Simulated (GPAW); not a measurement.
## Conductance along a series: furan-2,5-dithiol between two Ni chains

Wanted: the trend of the zero-bias conductance over a family of junctions, furan-2,5-dithiol between two Ni chains.

Calculated with GPAW 26.7.0; GPAW LCAO, PAW setups; Landauer transmission from Green's functions with principal layers (ASE), zero bias.

Most raw output is cut from this account.

**1. The starting structure**

The cell holds 23 atoms: 14 Ni, 2 S, 2 H, 4 C and 1 O. Cell: a = 12.185 Å, b = 9.000 Å, c = 37.965 Å, α = 90.0°, β = 90.0°, γ = 90.0°. Regions: left lead, 7 atoms (7 Ni); channel, 9 atoms (2 S, 2 H, 4 C and 1 O); right lead, 7 atoms (7 Ni). Vacuum lies along a and b. The structure is stacked along c, and the current runs across the ab planes.

**2. Member of the series, box 12.2 × 9 Å, bond direction share 0**

Each member tilts the metal-anchor bond further from the wire's axis (share 0) towards the direction that the anchor's hydrogen or lone pair had (share 1); basis and functional stay.

The input, run.py:

```python
import json
import numpy as np
from ase import Atoms
from ase.transport.calculators import TransportCalculator
from gpaw import GPAW, FermiDirac
from gpaw.lcao.tools import get_lcao_hamiltonian
from scipy.linalg import eigh

# The junction with lead layers at both ends, along the third cell vector
device = Atoms(
    ['Ni', 'Ni', 'Ni', 'Ni', 'Ni', 'Ni', 'Ni', 'S', 'H', 'C', 'C', 'O', 'C', 'C', 'H', 'S', 'Ni', 'Ni', 'Ni', 'Ni', 'Ni', 'Ni', 'Ni'],
    positions=[
        [6.09253, 4.50000, 1.08000],
        [6.09253, 4.50000, 3.24000],
        [6.09253, 4.50000, 5.40000],
        [6.09253, 4.50000, 7.56000],
        [6.09253, 4.50000, 9.72000],
        [6.09253, 4.50000, 11.88000],
        [6.09253, 4.50000, 14.04000],
        [6.09253, 4.50000, 16.27000],
        [8.92715, 4.50001, 17.61210],
        [6.74807, 4.50000, 17.87907],
        [8.06959, 4.50001, 18.27052],
        [5.94708, 4.50000, 18.98134],
        [8.07139, 4.50000, 19.68747],
        [6.74990, 4.50000, 20.08411],
        [8.93506, 4.49999, 20.33730],
        [6.09253, 4.50000, 21.69531],
        [6.09253, 4.50000, 23.92531],
        [6.09253, 4.50000, 26.08531],
        [6.09253, 4.50000, 28.24531],
        [6.09253, 4.50000, 30.40531],
        [6.09253, 4.50000, 32.56531],
        [6.09253, 4.50000, 34.72531],
        [6.09253, 4.50000, 36.88531]],
    cell=[[12.18506, 0.0, 0.0], [0.0, 9.0, 0.0], [0.0, 0.0, 37.96531]],
    pbc=True,
    magmoms=[1.0, 1.0, 1.0, 1.0, 1.0, 1.0, 1.0, 0.0, 0.0, 0.0, 0.0, 0.0, 0.0, 0.0, 0.0, 0.0, 1.0, 1.0, 1.0, 1.0, 1.0, 1.0, 1.0])

# One principal layer of the lead: the first 5 atoms of the device
lead = Atoms(
    ['Ni', 'Ni', 'Ni', 'Ni', 'Ni'],
    positions=[
        [6.09253, 4.50000, 1.08000],
        [6.09253, 4.50000, 3.24000],
        [6.09253, 4.50000, 5.40000],
        [6.09253, 4.50000, 7.56000],
        [6.09253, 4.50000, 9.72000]],
    cell=[[12.18506, 0.0, 0.0], [0.0, 9.0, 0.0], [0.0, 0.0, 10.8]],
    pbc=True,
    magmoms=[1.0, 1.0, 1.0, 1.0, 1.0])

settings = dict(mode='lcao', basis='dzp', xc='PBE', h=0.18,
                occupations=FermiDirac(0.1), maxiter=250,
                mixer=dict(beta=0.05, nmaxold=8, weight=100.0),
                convergence=dict(density=0.0001))
energies = np.arange(-2, 2 + 1e-9, 0.05)
eta = 0.0001
n1, n2 = 1, 1
# k and -k transmit alike, so half of the mesh across the current serves
mesh = [(i, j) for i in range(n1) for j in range(n2) if (i, j) <= (-i % n1, -j % n2)]
weights = np.array([1 if (i, j) == (-i % n1, -j % n2) else 2 for i, j in mesh]) / (n1 * n2)

# [... helper functions left out ...]
fermi_lead = ground_state(lead, (1, 1, 11), 'lead.txt')
fermi_device = ground_state(device, (1, 1, 2), 'device.txt')
# [... loop over the mesh left out, but for ...]
        # Shift the lead onto the potential of the device's first layer
        shift = ((H[:, 0, 0] - H0[:, 0, 0]) / S0[0, 0]).real.mean()
# [...]
kT = 8.617333e-5 * 300
bias = [0.1, 0.2, 0.5, 1.0, 1.5, 2.0]
# [... integrals and printing left out ...]
```

On the command line:

```sh
OMP_NUM_THREADS=1 OPENBLAS_NUM_THREADS=1 python run.py
```

Elapsed: 14 min, on 1 thread of Arm Neoverse V2, shared host; peak memory 3 GiB.

Numbers from this step:

```yaml
conductance: 0.4451 G₀
largest_coupling_past_the_next_principal_layer: 1.00e-5 eV
largest_misfit_of_the_first_principal_layer: 0.1341 eV
shift_that_aligns_the_lead: -0.006132 eV
basis_functions_of_the_junction: 479
basis_functions_of_a_principal_layer: 135
transmission_at_the_fermi_level_spin_up: 0.01154
transmission_at_the_fermi_level_spin_down: 0.8780
```

Each spin. Transmission, zone mean against energy, zero at the Fermi level:

| energy (eV) | T, spin up | T, spin down |
| --- | --- | --- |
| -2.00 | 1.04 | 0.00314 |
| -1.90 | 1.03 | 0.234 |
| -1.80 | 1.02 | 0.221 |
| -1.70 | 1.02 | 0.231 |
| -1.55 | 1.03 | 0.239 |
| -1.45 | 1.03 | 0.266 |
| -1.35 | 1.03 | 0.345 |
| -1.25 | 1.05 | 0.506 |
| -1.15 | 1.06 | 0.662 |
| -1.05 | 1.04 | 0.767 |
| -0.90 | 0.906 | 0.873 |
| -0.80 | 0.654 | 0.938 |
| -0.70 | 0.304 | 0.990 |
| -0.60 | 0.0228 | 1.02 |
| -0.50 | 0.0159 | 1.02 |
| -0.40 | 0.0136 | 0.991 |
| -0.25 | 0.0122 | 0.937 |
| -0.15 | 0.0118 | 0.905 |
| -0.05 | 0.0116 | 0.883 |
| 0.00 | 0.0115 | 0.878 |
| 0.05 | 0.0115 | 0.873 |
| 0.15 | 0.0114 | 0.873 |
| 0.25 | 0.0113 | 0.876 |
| 0.40 | 0.0113 | 0.866 |
| 0.50 | 0.0113 | 0.816 |
| 0.60 | 0.0114 | 0.698 |
| 0.70 | 0.0116 | 0.0155 |
| 0.80 | 0.0118 | 0.0132 |
| 0.90 | 0.0122 | 0.0125 |
| 1.05 | 0.0129 | 0.0123 |
| 1.15 | 0.0134 | 0.0124 |
| 1.25 | 0.0141 | 0.0128 |
| 1.35 | 0.0148 | 0.0134 |
| 1.45 | 0.0156 | 0.0140 |
| 1.55 | 0.0165 | 0.0148 |
| 1.70 | 0.0180 | 0.0162 |
| 1.80 | 0.0191 | 0.0173 |
| 1.90 | 0.0202 | 0.0183 |
| 2.00 | 0.0216 | 0.0194 |

Not self-consistent under bias; the bias window is split evenly. The current through one cell, from the zero-bias transmission by bias:

| bias (V) | current through one cell, from the zero-bias transmission (μA) |
| --- | --- |
| 0.100 | 3.45 |
| 0.200 | 6.91 |
| 0.500 | 17.4 |
| 1.000 | 35.5 |
| 1.500 | 51.2 |
| 2.000 | 67.9 |

Transmission of the three most open eigenchannels against energy, zero at the Fermi level:

| energy (eV) | channel 1 up | channel 2 up | channel 3 up | channel 1 down | channel 2 down | channel 3 down |
| --- | --- | --- | --- | --- | --- | --- |
| -2.0000 | 0.996 | 0.0308 | 0.00854 | 0.00314 | 1.0e-11 | 0 |
| -1.7500 | 0.981 | 0.0297 | 0.00552 | 0.163 | 0.0603 | 0.00237 |
| -1.5000 | 0.996 | 0.0280 | 0.00432 | 0.209 | 0.0369 | 0.00141 |
| -1.2500 | 0.994 | 0.0469 | 0.00654 | 0.479 | 0.0265 | 9.4e-4 |
| -1.0000 | 0.911 | 0.0958 | 0.00712 | 0.779 | 0.0252 | 9.9e-4 |
| -0.7500 | 0.422 | 0.0576 | 0.00168 | 0.942 | 0.0235 | 7.9e-4 |
| -0.5000 | 0.0159 | 0 | 0 | 0.994 | 0.0211 | 6.4e-4 |
| -0.2500 | 0.0122 | 0 | 0 | 0.916 | 0.0204 | 5.0e-4 |
| 0.0000 | 0.0115 | 0 | 0 | 0.856 | 0.0221 | 3.9e-4 |
| 0.2500 | 0.0113 | 0 | 0 | 0.851 | 0.0244 | 3.2e-4 |
| 0.5000 | 0.0113 | 0 | 0 | 0.795 | 0.0215 | 1.6e-4 |
| 0.7500 | 0.0117 | 0 | 0 | 0.0140 | 1.9e-10 | 1.4e-12 |
| 1.0000 | 0.0126 | 0 | 0 | 0.0123 | 1.7e-12 | 0 |
| 1.2500 | 0.0141 | 0 | 0 | 0.0128 | 1.6e-12 | 0 |
| 1.5000 | 0.0161 | 0 | 0 | 0.0144 | 1.6e-12 | 0 |
| 1.7500 | 0.0185 | 0 | 0 | 0.0167 | 1.4e-12 | 0 |
| 2.0000 | 0.0213 | 3.6e-4 | 4.5e-6 | 0.0194 | 4.3e-12 | 0 |

Site moment by atom:

| atom | site moment (μB) |
| --- | --- |
| Ni1 | 1.20 |
| Ni2 | 1.19 |
| Ni3 | 1.21 |
| Ni4 | 1.19 |
| Ni5 | 1.20 |
| Ni6 | 1.24 |
| Ni7 | 1.11 |
| S8 | 0.03 |
| H9 | 0.00 |
| C10 | -0.01 |
| C11 | 0.00 |
| O12 | 0.00 |
| C13 | 0.00 |
| C14 | -0.01 |
| H15 | 0.00 |
| S16 | 0.03 |
| Ni17 | 1.11 |
| Ni18 | 1.24 |
| Ni19 | 1.20 |
| Ni20 | 1.19 |
| Ni21 | 1.21 |
| Ni22 | 1.19 |
| Ni23 | 1.20 |

Couplings past the next layer reach 1.0e-5 eV, small enough to drop; the matrix elements of the cell's first layer differ from the bulk lead's by up to 0.13 eV. That layer keeps its own values in the calculation, and only beyond it is the lead taken as perfect. The Fermi levels of lead and junction count from different zeros of potential, one for each periodic cell; with both set to zero, the small remaining shift is what aligns them. By hand: G = 0.4451 × 77.48 μS = 34.5 μS, a resistance of 29.0 kΩ; at 0.1 V a linear junction would pass 3.45 μA, and the integral over the bias window gives 3.45 μA.

**3. Member of the series, box 12.7 × 9 Å: share of the anchor's own bond direction = 0.25**

System of this step: furan-2,5-dithiol between two Ni chains. The cell holds 23 atoms: 14 Ni, 2 S, 4 C, 2 H and 1 O. Its edges and angles: a = 12.694 Å, b = 9.000 Å, c = 37.857 Å, α = 90.0°, β = 90.0°, γ = 90.0°. Regions: left lead, 7 atoms (7 Ni); channel, 9 atoms (2 S, 4 C, 2 H and 1 O); right lead, 7 atoms (7 Ni). Vacuum lies along a and b. The structure is stacked along c, and the current runs across the ab planes.

The input, run.py:

```python
import json
import numpy as np
from ase import Atoms
from ase.transport.calculators import TransportCalculator
from gpaw import GPAW, FermiDirac
from gpaw.lcao.tools import get_lcao_hamiltonian
from scipy.linalg import eigh

# The junction with lead layers at both ends, along the third cell vector
device = Atoms(
    ['Ni', 'Ni', 'Ni', 'Ni', 'Ni', 'Ni', 'Ni', 'S', 'C', 'H', 'C', 'O', 'C', 'C', 'H', 'S', 'Ni', 'Ni', 'Ni', 'Ni', 'Ni', 'Ni', 'Ni'],
    positions=[
        [6.34703, 4.50000, 1.08000],
        [6.34703, 4.50000, 3.24000],
        [6.34703, 4.50000, 5.40000],
        [6.34703, 4.50000, 7.56000],
        [6.34703, 4.50000, 9.72000],
        [6.34703, 4.50000, 11.88000],
        [6.34703, 4.50000, 14.04000],
        [6.80831, 4.50001, 16.22177],
        [7.24877, 4.50001, 17.90250],
        [9.44406, 4.50001, 17.92152],
        [8.50807, 4.50001, 18.46268],
        [6.31108, 4.50000, 18.89109],
        [8.32537, 4.50000, 19.86780],
        [6.96348, 4.50000, 20.08901],
        [9.09707, 4.49999, 20.62456],
        [6.10192, 4.50000, 21.60090],
        [6.34703, 4.50000, 23.81739],
        [6.34703, 4.50000, 25.97739],
        [6.34703, 4.50000, 28.13739],
        [6.34703, 4.50000, 30.29739],
        [6.34703, 4.50000, 32.45739],
        [6.34703, 4.50000, 34.61739],
        [6.34703, 4.50000, 36.77739]],
    cell=[[12.69406, 0.0, 0.0], [0.0, 9.0, 0.0], [0.0, 0.0, 37.85739]],
    pbc=True,
    magmoms=[1.0, 1.0, 1.0, 1.0, 1.0, 1.0, 1.0, 0.0, 0.0, 0.0, 0.0, 0.0, 0.0, 0.0, 0.0, 0.0, 1.0, 1.0, 1.0, 1.0, 1.0, 1.0, 1.0])

# One principal layer of the lead: the first 5 atoms of the device
lead = Atoms(
    ['Ni', 'Ni', 'Ni', 'Ni', 'Ni'],
    positions=[
        [6.34703, 4.50000, 1.08000],
        [6.34703, 4.50000, 3.24000],
        [6.34703, 4.50000, 5.40000],
        [6.34703, 4.50000, 7.56000],
        [6.34703, 4.50000, 9.72000]],
    cell=[[12.69406, 0.0, 0.0], [0.0, 9.0, 0.0], [0.0, 0.0, 10.8]],
    pbc=True,
    magmoms=[1.0, 1.0, 1.0, 1.0, 1.0])

settings = dict(mode='lcao', basis='dzp', xc='PBE', h=0.18,
                occupations=FermiDirac(0.1), maxiter=250,
                mixer=dict(beta=0.05, nmaxold=8, weight=100.0),
                convergence=dict(density=0.0001))
energies = np.arange(-2, 2 + 1e-9, 0.05)
eta = 0.0001
n1, n2 = 1, 1
# k and -k transmit alike, so half of the mesh across the current serves
mesh = [(i, j) for i in range(n1) for j in range(n2) if (i, j) <= (-i % n1, -j % n2)]
weights = np.array([1 if (i, j) == (-i % n1, -j % n2) else 2 for i, j in mesh]) / (n1 * n2)

# [... helper functions left out ...]
fermi_lead = ground_state(lead, (1, 1, 11), 'lead.txt')
fermi_device = ground_state(device, (1, 1, 2), 'device.txt')
# [... loop over the mesh left out, but for ...]
        # Shift the lead onto the potential of the device's first layer
        shift = ((H[:, 0, 0] - H0[:, 0, 0]) / S0[0, 0]).real.mean()
# [...]
kT = 8.617333e-5 * 300
bias = [0.1, 0.2, 0.5, 1.0, 1.5, 2.0]
# [... integrals and printing left out ...]
```

Elapsed: 37 min, on 1 thread; peak memory 3.1 GiB.

This step gave:

- conductance: 0.4583 G₀
- largest misfit of the first principal layer: 0.3257 eV
- shift that aligns the lead: -0.02950 eV
- transmission at the Fermi level, spin up: 0.007499
- transmission at the Fermi level, spin down: 0.9705

Each spin. The transmission, zone mean by energy, zero at the Fermi level:

| energy (eV) | T, spin up | T, spin down |
| --- | --- | --- |
| -2.00 | 1.03 | 0.0750 |
| -1.90 | 1.02 | 0.255 |
| -1.80 | 1.02 | 0.249 |
| -1.70 | 1.02 | 0.242 |
| -1.55 | 1.03 | 0.250 |
| -1.45 | 0.248 | 0.277 |
| -1.35 | 1.03 | 0.364 |
| -1.25 | 1.05 | 0.519 |
| -1.15 | 1.06 | 0.669 |
| -1.05 | 1.05 | 0.755 |
| -0.90 | 0.921 | 0.843 |
| -0.80 | 0.702 | 0.919 |
| -0.70 | 0.0334 | 0.983 |
| -0.60 | 0.0125 | 1.02 |
| -0.50 | 0.00976 | 1.02 |
| -0.40 | 0.00864 | 0.998 |
| -0.25 | 0.00792 | 0.913 |
| -0.15 | 0.00770 | 0.862 |
| -0.05 | 0.00755 | 0.870 |
| 0.00 | 0.00750 | 0.971 |
| 0.05 | 0.00745 | 0.823 |
| 0.15 | 0.00736 | 0.997 |
| 0.25 | 0.00728 | 0.935 |
| 0.40 | 0.00721 | 0.919 |
| 0.50 | 0.00719 | 0.941 |
| 0.60 | 0.00722 | 0.907 |
| 0.70 | 0.00729 | 0.00918 |
| 0.80 | 0.00742 | 0.00824 |
| 0.90 | 0.00760 | 0.00785 |
| 1.05 | 0.00800 | 0.00769 |
| 1.15 | 0.00833 | 0.00777 |
| 1.25 | 0.00873 | 0.00797 |
| 1.35 | 0.00919 | 0.00827 |
| 1.45 | 0.00969 | 0.00866 |
| 1.55 | 0.0102 | 0.00912 |
| 1.70 | 0.0112 | 0.00995 |
| 1.80 | 0.0118 | 0.0106 |
| 1.90 | 0.0126 | 0.0113 |
| 2.00 | 0.0166 | 0.0121 |

Not self-consistent under bias; the bias window is split evenly. Current through one cell, from the zero-bias transmission against bias:

| bias (V) | current through one cell, from the zero-bias transmission (μA) |
| --- | --- |
| 0.100 | 3.54 |
| 0.200 | 7.09 |
| 0.500 | 18.0 |
| 1.000 | 36.6 |
| 1.500 | 51.3 |
| 2.000 | 67.7 |

Transmission of the three most open eigenchannels against energy, zero at the Fermi level:

| energy (eV) | channel 1 up | channel 2 up | channel 3 up | channel 1 down | channel 2 down | channel 3 down |
| --- | --- | --- | --- | --- | --- | --- |
| -2.0000 | 0.993 | 0.0339 | 0.00731 | 0.0750 | 1.3e-12 | 0 |
| -1.7500 | 0.953 | 0.0330 | 0.00451 | 0.183 | 0.0569 | 0.00328 |
| -1.5000 | 0.934 | 0.0323 | 0.00337 | 0.227 | 0.0296 | 0.00145 |
| -1.2500 | 0.989 | 0.0547 | 0.00476 | 0.494 | 0.0239 | 0.00101 |
| -1.0000 | 0.895 | 0.136 | 0.00605 | 0.757 | 0.0250 | 9.2e-4 |
| -0.7500 | 0.373 | 0.119 | 7.2e-4 | 0.931 | 0.0231 | 6.8e-4 |
| -0.5000 | 0.00976 | 0 | 0 | 0.995 | 0.0220 | 5.2e-4 |
| -0.2500 | 0.00792 | 0 | 0 | 0.888 | 0.0247 | 4.5e-4 |
| 0.0000 | 0.00750 | 0 | 0 | 0.943 | 0.0268 | 3.5e-4 |
| 0.2500 | 0.00728 | 0 | 0 | 0.903 | 0.0318 | 2.2e-4 |
| 0.5000 | 0.00719 | 0 | 0 | 0.908 | 0.0329 | 2.6e-5 |
| 0.7500 | 0.00735 | 0 | 0 | 0.00860 | 3.6e-11 | 0 |
| 1.0000 | 0.00785 | 0 | 0 | 0.00770 | 0 | 0 |
| 1.2500 | 0.00873 | 0 | 0 | 0.00797 | 0 | 0 |
| 1.5000 | 0.00997 | 0 | 0 | 0.00888 | 0 | 0 |
| 1.7500 | 0.0115 | 0 | 0 | 0.0103 | 0 | 0 |
| 2.0000 | 0.0156 | 9.6e-4 | 1.6e-5 | 0.0121 | 1.2e-11 | 0 |

Site moment by atom:

| atom | site moment (μB) |
| --- | --- |
| Ni1 | 1.20 |
| Ni2 | 1.20 |
| Ni3 | 1.21 |
| Ni4 | 1.19 |
| Ni5 | 1.21 |
| Ni6 | 1.24 |
| Ni7 | 1.13 |
| S8 | 0.05 |
| C9 | -0.01 |
| H10 | 0.00 |
| C11 | 0.00 |
| O12 | 0.00 |
| C13 | 0.00 |
| C14 | -0.01 |
| H15 | 0.00 |
| S16 | 0.02 |
| Ni17 | 1.11 |
| Ni18 | 1.24 |
| Ni19 | 1.20 |
| Ni20 | 1.19 |
| Ni21 | 1.21 |
| Ni22 | 1.20 |
| Ni23 | 1.21 |

The conductance, 0.458 G₀, lies 3.0 % above that of the member before. The first layer now differs from the lead by 0.33 eV after a shift of -0.030 eV, a far poorer match of lead and junction than at the start, whatever the conductance shows.

**4. Member 3 of the series**

The cell differs from the one that the last finished run ended in (a 12.694 → 13.560 Å, c 37.857 → 37.258 Å).

The input, run.py:

```python
import json
import numpy as np
from ase import Atoms
from ase.transport.calculators import TransportCalculator
from gpaw import GPAW, FermiDirac
from gpaw.lcao.tools import get_lcao_hamiltonian
from scipy.linalg import eigh

# The junction with lead layers at both ends, along the third cell vector
device = Atoms(
    ['Ni', 'Ni', 'Ni', 'Ni', 'Ni', 'Ni', 'Ni', 'S', 'C', 'H', 'C', 'O', 'C', 'C', 'H', 'S', 'Ni', 'Ni', 'Ni', 'Ni', 'Ni', 'Ni', 'Ni'],
    positions=[
        [6.77983, 4.50000, 1.08000],
        [6.77983, 4.50000, 3.24000],
        [6.77983, 4.50000, 5.40000],
        [6.77983, 4.50000, 7.56000],
        [6.77983, 4.50000, 9.72000],
        [6.77983, 4.50000, 11.88000],
        [6.77983, 4.50000, 14.04000],
        [8.03906, 4.50001, 15.88045],
        [8.15681, 4.50001, 17.61394],
        [10.30966, 4.50001, 18.04393],
        [9.28886, 4.50001, 18.40014],
        [7.05050, 4.50001, 18.40934],
        [7.46691, 4.50000, 19.70828],
        [8.84613, 4.50000, 19.74615],
        [9.46238, 4.49999, 20.63409],
        [6.33734, 4.50000, 21.03197],
        [6.77983, 4.50000, 23.21763],
        [6.77983, 4.50000, 25.37763],
        [6.77983, 4.50000, 27.53763],
        [6.77983, 4.50000, 29.69763],
        [6.77983, 4.50000, 31.85763],
        [6.77983, 4.50000, 34.01763],
        [6.77983, 4.50000, 36.17763]],
    cell=[[13.55966, 0.0, 0.0], [0.0, 9.0, 0.0], [0.0, 0.0, 37.25763]],
    pbc=True,
    magmoms=[1.0, 1.0, 1.0, 1.0, 1.0, 1.0, 1.0, 0.0, 0.0, 0.0, 0.0, 0.0, 0.0, 0.0, 0.0, 0.0, 1.0, 1.0, 1.0, 1.0, 1.0, 1.0, 1.0])

# One principal layer of the lead: the first 5 atoms of the device
lead = Atoms(
    ['Ni', 'Ni', 'Ni', 'Ni', 'Ni'],
    positions=[
        [6.77983, 4.50000, 1.08000],
        [6.77983, 4.50000, 3.24000],
        [6.77983, 4.50000, 5.40000],
        [6.77983, 4.50000, 7.56000],
        [6.77983, 4.50000, 9.72000]],
    cell=[[13.55966, 0.0, 0.0], [0.0, 9.0, 0.0], [0.0, 0.0, 10.8]],
    pbc=True,
    magmoms=[1.0, 1.0, 1.0, 1.0, 1.0])

settings = dict(mode='lcao', basis='dzp', xc='PBE', h=0.18,
                occupations=FermiDirac(0.1), maxiter=250,
                mixer=dict(beta=0.05, nmaxold=8, weight=100.0),
                convergence=dict(density=0.0001))
energies = np.arange(-2, 2 + 1e-9, 0.05)
eta = 0.0001
n1, n2 = 1, 1
# k and -k transmit alike, so half of the mesh across the current serves
mesh = [(i, j) for i in range(n1) for j in range(n2) if (i, j) <= (-i % n1, -j % n2)]
weights = np.array([1 if (i, j) == (-i % n1, -j % n2) else 2 for i, j in mesh]) / (n1 * n2)

# [... helper functions left out ...]
fermi_lead = ground_state(lead, (1, 1, 11), 'lead.txt')
fermi_device = ground_state(device, (1, 1, 2), 'device.txt')
# [... loop over the mesh left out, but for ...]
        # Shift the lead onto the potential of the device's first layer
        shift = ((H[:, 0, 0] - H0[:, 0, 0]) / S0[0, 0]).real.mean()
# [...]
kT = 8.617333e-5 * 300
bias = [0.1, 0.2, 0.5, 1.0, 1.5, 2.0]
# [... integrals and printing left out ...]
```

Wall time 30 min (1 thread); peak memory 3.2 GiB.

The run was cut off at its time limit.

(Part 1 of 2 ends here.)

[Logs are printed without paths, hosts, clocks, repeated set-up lines and the standing remarks that a program may print on its own settings, such as how far it seeks lower states.]

[Hosts, paths, dates, database ids (printed as entryN), source tags and the programs' standing remarks are cut or masked in the printed files.]
